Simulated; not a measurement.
# Quasiparticle gap of WS2 (Tungstenite)

Wanted: the gap of WS2 (Tungstenite) with a many-body correction, and the time that it takes.

Program: an electronic-structure code. Level of theory: PBE, then G0W0 on it, plane waves, PAW. Results are calculated unless marked as measured.

## 1. The structure

It takes space group P6_3/mmc (No. 194, hexagonal). The conventional cell has a = 3.153 Å, b = 3.153 Å, c = 12.323 Å, α = 90.00°, β = 90.00°, γ = 120.00°. Nearest to W lie 6 S at 2.40 Å. Nearest to S lie 3 W at 2.40 Å. Farther neighbours and most contacts between anions are not listed.

Coordinates:

```cif
data_structure
_symmetry_space_group_name_H-M 'P6_3/mmc'
_symmetry_Int_Tables_number 194
_cell_length_a 3.1532
_cell_length_b 3.1532
_cell_length_c 12.3230
_cell_angle_alpha 90.000
_cell_angle_beta 90.000
_cell_angle_gamma 120.000
_cell_volume 106.11
loop_
_atom_site_label
_atom_site_type_symbol
_atom_site_symmetry_multiplicity
_atom_site_Wyckoff_symbol
_atom_site_fract_x
_atom_site_fract_y
_atom_site_fract_z
_atom_site_occupancy
W1 W 2 c 0.33333 0.66667 0.25000 1
S1 S 4 f 0.33333 0.66667 0.62250 1
```

The cell and positions come from the Crystallography Open Database and are kept as given unless a step says otherwise. Spin-orbit coupling is left out unless a step names it. The default PAW set here is soft_2. Its files were made with PBE.

## 2. Bands along the symmetry lines

Levels along a band path and on the mesh show where this functional puts the band edges.

This step: DFT, PBE, plane waves, PAW.

Contents of input.yaml:

```yaml
crystal:
  lattice:
    - [3.1532, 0.0, 0.0]
    - [-1.5766, 2.7307513032, 0.0]
    - [0.0, 0.0, 12.323]
  atoms:
    - { symbol: W, position: [0.3333333333, 0.6666666667, 0.25] }
    - { symbol: W, position: [0.6666666667, 0.3333333333, 0.75] }
    - { symbol: S, position: [0.3333333333, 0.6666666667, 0.6225] }
    - { symbol: S, position: [0.6666666667, 0.3333333333, 0.1225] }
    - { symbol: S, position: [0.3333333333, 0.6666666667, 0.8775] }
    - { symbol: S, position: [0.6666666667, 0.3333333333, 0.3775] }
kpoints:
  mp_grid: { grid: [12, 12, 2] }
  band_path:
    path:
      - [[0.0, 0.0, 0.0], [0.5, 0.0, 0.0], [0.33333333, 0.33333333, 0.0], [0.0, 0.0, 0.0], [0.0, 0.0, 0.5], [0.5, 0.0, 0.5], [0.33333333, 0.33333333, 0.5], [0.0, 0.0, 0.5]]
      - [[0.5, 0.0, 0.5], [0.5, 0.0, 0.0]]
      - [[0.33333333, 0.33333333, 0.5], [0.33333333, 0.33333333, 0.0]]
    npoints: 10
hamiltonian:
  xc: pbe
scf:
  occupations: { method: fermi_dirac, width: 0.02 }
  n_extra_bands: 6
output:
  eigenvalues: true
  write_density: true
  write_potential: true
  elf: true
  volumetric_format: npy
```

Run with:

```bash
$ dft run input.yaml --threads 3 --pin off --max-ram 92160MiB --backend cuda --events-out ev --progress --plain --runs-dir out --devices 1 --max-vram 13GiB  # rebuilt from the run's record
```

Numbers of over 12 decimals in the logs are rounded to 6 here.

The program printed:

```text
scf.n_extra_bands = 6 over 26 filled bands (N_el = 52.0): the run solves 32 bands
GPUs: using 1 of 1 available (devices: 1).
Engine: dft, x86_64-unknown-linux-gnu
Pseudopotentials: kind: paw
Pseudopotential: W, paw, valence charge 14, recommended cutoff 420 eV (normal), W.paw
Pseudopotential: S, paw, valence charge 6, recommended cutoff 420 eV (normal), S.paw
Functional definition: PBE
  parameter kappa = 0.804
  parameter beta = 0.066725
  exchange = pbe_x(kappa = kappa, mu = beta*pi^2/3)
  correlation = pbe_c(beta = beta)
device memory: the entry about to start is reckoned to put 2.8 GiB on a device that reports 42.1 GiB free (of which the cap on the GPU budget leaves the run 13.0 GiB)
GPU FFT provider: cuFFT
GPU libraries: cuBLAS 13.8.2, cuFFT 12.4.0, cuSOLVER 12.3.4
Crystal: 6 atoms, lattice volume = 106.108 Å³
Basis set: ecut = 420 eV, 2057 PW (Γ)
Bands: 32, of which v1, the nominal top of the filled ones, is band 26 counted from 1 (25 counted from 0)
Symmetry: 24 space group operations
Space group: P63/mmc (ITA 194), of the structure as read, at distance tolerance 4.7e-5 Å
k-points: 38 of 288
Non-local potential: W, projectors of the file, l = 0: 3, l = 1: 2, l = 2: 2, l = 3: 1
Non-local potential: S, projectors of the file, l = 0: 2, l = 1: 2, l = 2: 2
PAW form: soft (Blöchl's): semilocal exchange-correlation on the pseudo side does not see the compensation charge
PAW one-centre angular grid: W, 590 points (default); XC on 64 Gauss nodes
PAW one-centre angular grid: S, 110 points (default); XC on 64 Gauss nodes
Initial density: superposition of atomic densities (neutral atoms: chi_scale 0, normalization atom), corrected by the library's trained network
Initial wavefunctions: pseudopotential atomic-orbital guess
GPU buffer pool allocated for 51840 grid points (all kernels)
GPU transforms: local potential and band sums: pruned to the plane-wave sphere, on 24×24×90
Functional: x = pbe(κ = 0.804, μ = 0.219515), c = pbe(β = 0.066725)
SCF iter   1: F=—  HF=-24382.733963 eV  |F-HF|=—  |Δ(HF+E_count)|=         —  Δρ=5.20e-3  dr2=1.33e-2  ethr=1.77e-3  ⟨swp⟩=6.9  Hψ=5865  notcnv=0
preconditioner: auto → Resta (q_TF=auto, 2.423 Å⁻¹)  ε∞=7.5  [insulator: Δε(μ)=0.973 eV  Ē_g=8.457 eV  σ=0.020 eV  W_gap=1.00  n_scr=26 (ndim 8)  ℏωp=21.6 eV  f_vac=0.016  D(μ)=0.00/eV (n_scr^D=0)  ε∞_Penn≈7.5]
SCF iter   2: F=—  HF=-24382.738825 eV  |F-HF|=—  |Δ(HF+E_count)|=   4.86e-3  Δρ=2.82e-3  dr2=2.31e-3  ethr=2.56e-5  ⟨swp⟩=2.3  Hψ=2151  notcnv=0  defer=19
SCF iter   3: F=—  HF=-24382.742903 eV  |F-HF|=—  |Δ(HF+E_count)|=   4.08e-3  Δρ=1.03e-3  dr2=4.00e-4  ethr=4.45e-6  ⟨swp⟩=2.0  Hψ=1913  notcnv=0  defer=19
SCF iter   4: F=—  HF=-24382.743539 eV  |F-HF|=—  |Δ(HF+E_count)|=   6.36e-4  Δρ=7.75e-5  dr2=1.01e-5  ethr=7.68e-7  ⟨swp⟩=2.0  Hψ=1873  notcnv=0  defer=19
SCF iter   5: F=—  HF=-24382.743598 eV  |F-HF|=—  |Δ(HF+E_count)|=   5.87e-5  Δρ=2.17e-5  dr2=5.77e-7  ethr=1.95e-8  ⟨swp⟩=2.0  Hψ=1763  notcnv=0  defer=19
SCF iter   6: F=-24382.743598 eV  HF=-24382.743598 eV  |F-HF|=4.23e-8  |Δ(HF+E_count)|=   2.45e-7  Δρ=6.74e-6  dr2=6.22e-8  ethr=1.92e-10  ⟨swp⟩=5.4  Hψ=3601  notcnv=0
SCF 1 converged in 6 iterations: F = -24382.743598 eV  dr2 = 6.22e-8
  greatest PAW one-centre occupation: 1.000 electrons in one spin orbital (limit 2), on the W atom at site 0 (counted from 0), in its partial waves of l = 0
device memory: the entry about to start is reckoned to put 1.8 GiB on a device that reports 38.6 GiB free (of which the cap on the GPU budget leaves the run 13.0 GiB)
NSCF: frozen V_eff on 93 k-points
SCF converged after 6 iterations
Free energy (F): -24382.743598 eV
Harris-Foulkes:  -24382.743598 eV  (|F-HF|=4.23e-8)
Internal energy: -24382.743598 eV  (E = F + TS)
E sigma→0 (E₀):  -24382.743598 eV
Fermi energy:    12.243051 eV
--- Per-component energies (eV) ---
  E_band       = -370.207115
  E_kinetic    = 1334.906344
  E_local      = -3493.843699  (includes V_loc(G=0)·N_el)
  E_nonlocal   = 114.810706
  E_hartree    = 1387.808396
  E_xc         = -925.295071
  E_vxc        = -831.406779  (∫ρ·V_xc dr)
  E_paw        = -19526.365209  (= ΣΔE_a)
  E_vpaw       = -270.293487  (= ΣTr[D̂ρ^β])
  E_aug_tail   = -0.000124  (compensation charges beyond the density's cutoff)
  E_ewald      = -3274.764942
  E_smearing   = -0.000000  (= −TS)
  E_closure    = 0.000000  (closes the sum)
  Σ components = -24382.743598   (vs F -24382.743598, Δ=0.00e0)
--- Band table (eV; the first three rows and the last of 38) ---
  k-point 0: bands = [... 22 lower, 9.5826, 10.2600, 10.5466, 11.7729, 14.0830, 14.0830, 14.0935, 14.0935, ... 2 higher]
  k-point 1: bands = [... 22 lower, 9.5558, 9.5558, 11.4548, 11.4548, 14.0756, 14.0756, 14.0756, 14.0756, ... 2 higher]
  k-point 2: bands = [... 22 lower, 9.5849, 10.4290, 10.5611, 11.5473, 13.9545, 13.9825, 14.0176, 14.0424, ... 2 higher]
  k-point 37: bands = [... 22 lower, 8.6639, 8.6639, 11.1187, 11.1187, 13.0733, 13.0733, 14.3555, 14.3555, ... 2 higher]
```

Wall time 7.8 s (1 × NVIDIA H100 80GB HBM3 (shared by 6 runs) with 3 threads of AMD EPYC 7R13 (Zen 3), shared host); peak memory 0.95 GiB; 5.3 s of CPU time.

Numbers from this step:

* filled bands: 26
* gap: 0.9762 eV
* valence top at: Γ
* conduction bottom at: k = (0.167, 0.167, 0.000)
* least direct gap: 1.839 eV

Over mesh and path the gap is 0.976 eV, from k = Γ to k = (0.167, 0.167, 0.000). The least direct gap found is 1.839 eV, at k = (0.333, 0.333, 0.000).

Electronic bands along the path, in eV, zero at the top of the highest nominally filled band:

```tsv
point	band 23	band 24	band 25	band 26	band 27	band 28	band 29	band 30
Γ	-2.19	-1.51	-1.23	0.00	2.31	2.31	2.32	2.32
halfway	-2.57	-1.88	-1.63	-1.49	1.35	1.85	2.07	2.30
M	-1.97	-1.76	-1.71	-1.53	2.32	2.37	2.60	2.90
halfway	-3.01	-2.62	-1.22	-0.96	1.95	2.06	2.69	2.90
K	-2.93	-2.93	-0.75	-0.54	1.30	1.30	2.05	3.28
halfway	-2.11	-1.85	-1.54	-1.51	0.98	1.83	2.07	2.19
Γ	-2.19	-1.51	-1.23	0.00	2.31	2.31	2.32	2.32
halfway	-2.20	-2.13	-0.74	-0.08	2.31	2.31	2.31	2.31
A	-2.22	-2.22	-0.32	-0.32	2.30	2.30	2.30	2.30
halfway	-2.35	-2.35	-1.51	-1.51	1.77	1.77	1.95	1.95
L	-1.86	-1.86	-1.60	-1.60	2.34	2.34	2.78	2.78
halfway	-2.88	-2.88	-1.08	-1.08	2.01	2.01	2.86	2.86
H	-3.11	-3.11	-0.65	-0.65	1.30	1.30	2.58	2.58
halfway	-2.04	-2.04	-1.52	-1.52	1.38	1.38	2.21	2.21
A	-2.22	-2.22	-0.32	-0.32	2.30	2.30	2.30	2.30
jump to L	-1.86	-1.86	-1.60	-1.60	2.34	2.34	2.78	2.78
halfway	-1.94	-1.79	-1.67	-1.55	2.33	2.36	2.66	2.87
M	-1.97	-1.76	-1.71	-1.53	2.32	2.37	2.60	2.90
jump to H	-3.11	-3.11	-0.65	-0.65	1.30	1.30	2.58	2.58
halfway	-3.01	-3.01	-0.72	-0.58	1.30	1.30	2.20	3.04
K	-2.93	-2.93	-0.75	-0.54	1.30	1.30	2.05	3.28
```

ELF in the ac plane at fractional y = 0.333, with atoms of W and S within 0.2 Å of it. It is the smooth field of the valence electrons, not physical close to the nuclei.

Ten even steps from '0' (0.03) to '9' (0.93), each cell a mean:
```
1334321000000000
6777764210000024
7888876532111246
6777775432222235
3455432245666432
2233213675224764
2233322566546753
4666653223444323
7777776532212246
7788876421001135
4677653100000012
0111100000111000
1000013578998764
6200157999999998
7411368874113688
6411358885324788
3111124666666765
2233322222222221
2222222334444332
4211246787667876
7421368874102688
7311268986546898
4100136899999997
0000001245666431
```
Columns run along a (3.2 Å), rows up along c (12.3 Å). Atoms in or near the plane, at fractional coordinates: W at (0.67, 0.75), S at (0.67, 0.12), S at (0.67, 0.38).

Valence density in the ac plane at fractional y = 0.333, with atoms of W and S within 0.2 Å of it. It is the smooth field of the valence electrons, not physical close to the nuclei.

Values in e/Å³, 24 rows by 16 columns, each cell a mean:
```
0.1 0.1 0.1 0.1 0.1 0.1 0.1 0.1 0.0 0.0 0.0 0.0 0.0 0.0 0.1 0.1
0.2 0.3 0.3 0.3 0.3 0.2 0.2 0.1 0.1 0.1 0.1 0.1 0.1 0.1 0.1 0.2
0.4 0.5 0.6 0.6 0.5 0.4 0.4 0.3 0.2 0.2 0.1 0.1 0.1 0.2 0.2 0.3
0.5 0.5 0.5 0.5 0.5 0.5 0.4 0.4 0.4 0.4 0.4 0.4 0.4 0.4 0.4 0.4
0.4 0.4 0.4 0.4 0.4 0.4 0.5 0.8 1.5 2.3 2.9 3.0 2.5 1.7 1.0 0.6
0.5 0.3 0.3 0.3 0.3 0.4 0.9 2.1 4.0 5.1 4.8 4.6 5.2 4.6 2.7 1.2
0.5 0.3 0.3 0.3 0.3 0.4 0.7 1.7 3.2 4.5 4.8 4.8 4.7 3.7 2.1 0.9
0.4 0.4 0.4 0.4 0.4 0.4 0.4 0.5 0.8 1.1 1.4 1.5 1.2 0.9 0.6 0.5
0.5 0.5 0.6 0.6 0.6 0.5 0.4 0.3 0.3 0.3 0.3 0.2 0.3 0.3 0.3 0.4
0.3 0.4 0.5 0.5 0.4 0.4 0.3 0.2 0.2 0.1 0.1 0.1 0.1 0.1 0.2 0.3
0.1 0.2 0.2 0.2 0.2 0.2 0.1 0.1 0.1 0.1 0.0 0.0 0.0 0.1 0.1 0.1
0.1 0.1 0.1 0.1 0.1 0.1 0.1 0.1 0.1 0.1 0.1 0.1 0.1 0.1 0.1 0.1
0.1 0.0 0.0 0.0 0.0 0.1 0.1 0.2 0.2 0.3 0.3 0.3 0.3 0.2 0.2 0.1
0.2 0.1 0.1 0.1 0.1 0.2 0.3 0.5 0.8 1.0 1.0 1.1 1.0 0.8 0.6 0.4
0.4 0.2 0.2 0.1 0.2 0.3 0.6 0.9 1.1 0.9 0.5 0.4 0.8 1.1 1.0 0.7
0.5 0.3 0.2 0.2 0.3 0.4 0.6 0.9 1.1 1.0 0.8 0.8 1.0 1.1 1.0 0.7
0.4 0.4 0.4 0.4 0.4 0.4 0.5 0.5 0.6 0.7 0.7 0.7 0.7 0.7 0.6 0.5
0.5 0.7 0.9 0.9 0.8 0.6 0.4 0.4 0.3 0.3 0.3 0.3 0.3 0.3 0.3 0.4
0.5 0.6 0.7 0.7 0.7 0.5 0.4 0.4 0.4 0.4 0.4 0.4 0.4 0.4 0.4 0.4
0.4 0.3 0.3 0.3 0.3 0.4 0.5 0.7 0.8 0.9 0.9 0.9 0.9 0.9 0.7 0.6
0.5 0.3 0.2 0.2 0.2 0.4 0.6 1.0 1.1 0.9 0.5 0.4 0.8 1.1 1.0 0.7
0.3 0.2 0.1 0.1 0.2 0.3 0.5 0.8 1.0 1.0 0.9 0.8 1.0 1.1 0.9 0.6
0.1 0.1 0.1 0.1 0.1 0.1 0.2 0.3 0.5 0.7 0.8 0.8 0.7 0.6 0.4 0.2
0.1 0.0 0.0 0.0 0.0 0.0 0.1 0.1 0.1 0.2 0.2 0.2 0.2 0.1 0.1 0.1
```
Columns run along a (3.2 Å), rows up along c (12.3 Å). Atoms in or near the plane, at fractional coordinates: W at (0.67, 0.75), S at (0.67, 0.12), S at (0.67, 0.38).

[end of part 1 of 2]

[Paths, hosts, dates, memory and timing lines, banners, echoed tables and standing remarks are left out of the program output.]

[Logs are printed without paths, hosts, clocks, repeated set-up lines and the standing remarks that a program may print on its own settings, such as how far it seeks lower states.]

[Runs of the session that timed out or met a known fault of the program may be left out.]

[Cells called generated may have been cut or substituted from an entry of the Crystallography Open Database or the Materials Project.]

[Hosts, paths, dates, database ids (printed as entryN), source tags and the programs' standing remarks are cut or masked in the printed files.]

[Where an RPA ε∞ is given, it is that of the G0W0 mesh and is not shown converged in it. Names of k-points follow the symmetry that the program found, which can be lower than the space group named. Band edges on a path are those of the sampled points; other points can move an edge, and change direct to indirect where valleys lie close.]

[Hybrid gaps are those of their k-mesh and are not shown converged in it.]
